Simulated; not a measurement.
Records of electronic-structure calculations.

**Phonon-limited resistivity of Ir(111) film of 3 layers**

The cell holds 3 atoms: 3 Ir. Its edges and angles: a = 2.651 Å, b = 2.651 Å, c = 32.668 Å, α = 90.0°, β = 90.0°, γ = 120.0°. It derives from Ir. Vacuum lies along c.

```yaml
method: DFT LDA, scalar-relativistic, plane waves, PAW
program: unnamed code
settings_of_one_run: cutoff 420 eV, 12×12×1 k-mesh, Methfessel-Paxton occupations, smearing width 0.2 eV, 24×24×1 scattering mesh, 3×3×1 q-mesh
cost: 8 runs, 19 min in all on 4 threads of Arm Neoverse V1, shared host (the runs of this entry)
notes: Values taken over the cell’s volume include its vacuum. The program’s warnings: symmetry narrowed by fft grid. No spin–orbit coupling, which matters for Ir. The structure is a hand-built model. In the run quoted no mode is imaginary at the wavevectors of the 3×3×1 mesh; wavevectors off that mesh are interpolated. Only scattering by harmonic phonons counts; impurities, grain boundaries and thermal expansion are left out. The structure was built by hand as an ordered model, and its stability against other phases was not tested.
run: LDA, q 3×3×1, k 12×12×1, scattering 24×24×1
coupling_constant_lambda: 0.450
log_mean_phonon_energy_omega_log: 16.1 meV
states_at_the_fermi_level: 1.87 states/eV/spin/cell
sheet_resistance_at_300_k: 80.3 Ω per square
change_between_its_two_finest_scattering_meshes: λ 10 %, resistivity at 300 K 3 %
time_of_that_run: 8.8 min
```

On the last rung that gave a resistivity at the base settings (q 3×3×1, k 12×12×1, scattering 24×24×1), Ir(111) film of 3 layers has λ = 0.45 and a phonon-limited sheet resistance of 80.3 Ω per square at 300 K.

[Logs are printed without paths, hosts, clocks, repeated set-up lines and the standing remarks that a program may print on its own settings, such as how far it seeks lower states.]

[Hosts, paths, dates, database ids (printed as entryN), source tags and the programs' standing remarks are cut or masked in the printed files.]
